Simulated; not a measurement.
# HfSeS (2H monolayer (Janus)): the gap up the ladder of methods, part 2 of 2

Aim: the gap of HfSeS (2H monolayer (Janus)) at several levels of theory on one structure, with the time that each takes.

Density functionals, hybrids and G0W0, plane waves, PAW. Known limits of the many-body steps: not at the basis limit; coarse mesh for a sheet; no spin-orbit coupling.

So far. Step 4 (HSE06 on the 6×6×1 mesh): The gap stands +0.72 eV against PBE. Step 5 (PBE0 on the 6×6×1 mesh): The gap stands +1.41 eV against PBE.

In doubt: masses and optical values from hybrid runs of this build are listed as unsure (step 7), which bears on the screening that GW takes from such a start.

### Step 6. G0W0@PBE, 6×6×1 mesh, 446 empty bands, screening to 70 eV

G0W0 replaces the xc potential by the self-energy, built once from these orbitals. Only a window of levels is corrected, while the sums run over the empty bands that the input names.

This step: G0W0 on PBE, plane waves, PAW.

File input.yaml:

```yaml
crystal:
  lattice:
    - [3.6118095784, 0.0, 0.0]
    - [-1.8059047892, 3.1279188485, 0.0]
    - [0.0, 0.0, 29.7]
  atoms:
    - { symbol: Hf, position: [0.3333333333, 0.6666666667, 0.5039189621] }
    - { symbol: S, position: [0.6666666667, 0.3333333333, 0.5545646135] }
    - { symbol: Se, position: [0.6666666667, 0.3333333333, 0.4454353865] }
  periodic: [true, true, false]
kpoints:
  mp_grid: { grid: [6, 6, 1] }
hamiltonian:
  xc: pbe
scf:
  occupations: { method: fixed }
  convergence: { dr2_threshold: 1.0e-10 }
gw:
  n_empty_bands: 446
  ecut_chi: 70.0
  qp_bands: [v2, c2]
  qp_kpoints: band_edges
  screening: { model: contour_deformation }
```

On the command line:

```console
$ dft run input.yaml --threads 8 --pin off --max-ram 13824MiB --backend cpu --events-out ev --progress --plain --runs-dir out
```

Numbers of over 12 decimals in the logs are rounded to 6 here.

The program printed:

```text
[...]
Crystal: 3 atoms, lattice volume = 335.534 Å³
Basis set: ecut = 420 eV, 6435 PW (Γ)
Bands: 29, of which v1, the nominal top of the filled ones, is band 24 counted from 1 (23 counted from 0)
Symmetry: 6 space group operations
[...]
k-points: 7 of 36 (time reversal used)
[...]
1    26     -2.6706   -10.5337    -4.0938   -15.2896  0.7172    -1.9711    -2.0084  root
[...]
6    23     -8.1812   -17.4238     2.6239   -14.2003  0.6500    -8.7591    -8.7809  root
     6    24     -7.0394   -18.1125     2.2396   -15.3321  0.6832    -7.6063    -7.5803  root
     6    25     -4.7232   -10.1859    -4.3187   -15.0613  0.6935    -4.1371    -4.1664  root
     6    26     -3.2627   -10.0416    -5.1583   -15.8828  0.7632    -2.5261    -2.5797  root
[key lines of the parts left out:]
SCF converged after 13 iterations
Free energy (F): -22096.290201 eV
Fermi energy:    -6.583236 eV
```

Elapsed: 2.7 min, on 8 threads of Arm Neoverse V1, shared host; peak memory 7.3 GiB.

This step gave:

| Item | Value |
| --- | --- |
| bands summed | 470 |
| plane waves in the screening matrix | 479 |
| G0W0 gap on the mesh | 1.895 eV |
| k of the valence top | 0, 0, 0 |
| k of the conduction bottom | 0, -0.5, 0 |
| starting gap on the mesh | 1.015 eV |
| least direct G0W0 gap on the computed points | 2.318 eV |

The gap on the mesh goes from 1.02 eV to 1.90 eV, a correction of +0.88 eV. Between the two edge states, bare exchange in place of the xc potential would open the gap by 5.90 eV, and correlation takes back 5.02 eV. The start differs from the 0.98 eV found before because this mesh misses an edge.

### Step 7. G0W0@HSE06, 6×6×1 mesh, 207 empty bands, screening to 42 eV

The same correction from a different start measures what one shot leaves open. Bands and cutoff are not those of the step before, so part of the change comes from them.

This step: G0W0 on HSE06, plane waves, PAW.

input.yaml: that of step 6 with these lines changed.

```diff
@@ -13,9 +13,8 @@
 hamiltonian:
-  xc: pbe
+  xc: hse06
 scf:
   occupations: { method: fixed }
-  convergence: { dr2_threshold: 1.0e-10 }
 gw:
-  n_empty_bands: 446
-  ecut_chi: 70.0
+  n_empty_bands: 207
+  ecut_chi: 42.0
   qp_bands: [v2, c2]
```

The program printed:

```text
[...]
Crystal: 3 atoms, lattice volume = 335.534 Å³
Basis set: ecut = 420 eV, 6435 PW (Γ)
Bands: 29, of which v1, the nominal top of the filled ones, is band 24 counted from 1 (23 counted from 0)
Symmetry: 6 space group operations
[...]
k-points: 7 of 36 (time reversal used)
[...]
SCF iter   1: F=—  HF=-22096.283405 eV  |F-HF|=—  |Δ(HF+E_count)|=         —  Δρ=1.88e-3  dr2=3.68e-2  ethr=1.77e-3  ⟨swp⟩=6.9  Hψ=884  notcnv=0
[...]
1    25     -4.2984    -9.6700    -3.8305   -14.1697  0.7632    -3.6116    -3.6292  root
     1    26     -2.3776   -10.3193    -3.4949   -14.6202  0.7889    -1.5456    -1.5717  root
[...]
6    23     -9.0237   -17.4571     2.4121   -14.9638  0.7302    -9.1053    -9.1050  root
     6    24     -7.7808   -18.0976     2.1359   -15.9098  0.7553    -7.8328    -7.8327  root
     6    25     -4.5096    -9.7300    -3.8440   -14.2341  0.7644    -3.8331    -3.8495  root
     6    26     -2.8421    -9.5760    -4.5253   -14.7705  0.7313    -2.2231    -2.1728  root
[key lines of the parts left out:]
Free energy (F): -22098.881534 eV
Fermi energy:    -7.191487 eV
```

Elapsed: 2.6 min, on 8 threads; peak memory 5 GiB.

This step gave:

```
bands summed                                 : 231
plane waves in the screening matrix          : 181
G0W0 gap on the mesh                         : 2.291 eV
k of the valence top                         : 0, 0, 0
k of the conduction bottom                   : 0, -0.5, 0
starting gap on the mesh                     : 1.703 eV
least direct G0W0 gap on the computed points : 2.759 eV
```

Against the run with 6×6×1 mesh, 446 empty bands, screening to 70 eV on PBE, the gap moves by +0.40 eV, while the start moved by +0.69 eV.

### Step 8. All levels together

Times are wall times on 8 threads of Arm Neoverse V1, shared host, good to a factor of about two. G0W0 rows are gaps on the mesh, lowered by the amount that the mesh misses the start's edges, a rough step that assumes the same correction there, and left as they are where G0W0 moved an edge. Each GW time includes its own self-consistent start, and the row with a band path holds that path's cost.

| level | mesh | empty bands, cutoff | gap (eV) | least direct gap (eV) | time |
| --- | --- | --- | --- | --- | --- |
| PBE | 6×6×1 | - | 0.98 | 1.29 | 2.9 s |
| PBE+SOC | 9×9×1 | - | 0.91 | 1.20 | 23 s |
| HSE06 | 6×6×1 | - | 1.70 | 2.12 | 57 s |
| PBE0 | 6×6×1 | - | 2.39 | 2.81 | 56 s |
| G0W0@PBE | 6×6×1 | 446, 70 eV | 1.86 | - | 2.7 min |
| G0W0@HSE06 | 6×6×1 | 207, 42 eV | 2.29 | - | 2.6 min |

### Step 9. What came out

- PBE: 0.98 eV
- PBE+SOC: 0.91 eV
- HSE06: 1.70 eV
- PBE0: 2.39 eV
- G0W0@PBE: 1.86 eV (470 bands)
- G0W0@HSE06: 2.29 eV (231 bands)
- how G0W0 is read: gap on the mesh, lowered by the amount that the mesh misses the start's edges, a rough step that assumes the same correction there
- known limits: not at the basis limit; coarse mesh for a sheet; no spin-orbit coupling

**Reading.** The lowest rung within 0.25 eV of G0W0@PBE is HSE06 (1.70 eV), though that yardstick moves with the start of G0W0. Of the functionals, HSE06 lies nearest G0W0@PBE (−0.16 eV), at 0.35 times its time. The G0W0 values span 0.43 eV over their starting points, which themselves span 0.72 eV; the highest and lowest are at different counts of bands, so the spread is not like for like. PBE0 lies 0.69 eV above HSE06, from the long-range exchange that HSE06 screens away. Spin-orbit coupling changes the PBE gap by −0.07 eV; only rows marked SOC hold it. The G0W0 rows differ in bands and cutoff, so their differences hold a basis part of either sign. Bands and cutoff are finite, so the gap is not at the basis limit. The miss can reach some tenths of an eV and take either sign; the mesh is an error of its own. The mesh in the plane is coarse for a sheet; gap and any exciton binding can still move on denser ones.

[Paths, hosts, dates, memory and timing lines, banners, echoed tables and standing remarks are left out of the program output.]

[Logs are printed without paths, hosts, clocks, repeated set-up lines and the standing remarks that a program may print on its own settings, such as how far it seeks lower states.]

[Runs of the session that timed out or met a known fault of the program may be left out.]

[Cells called generated may have been cut or substituted from an entry of the Crystallography Open Database or the Materials Project.]

[Hosts, paths, dates, database ids (printed as entryN), source tags and the programs' standing remarks are cut or masked in the printed files.]
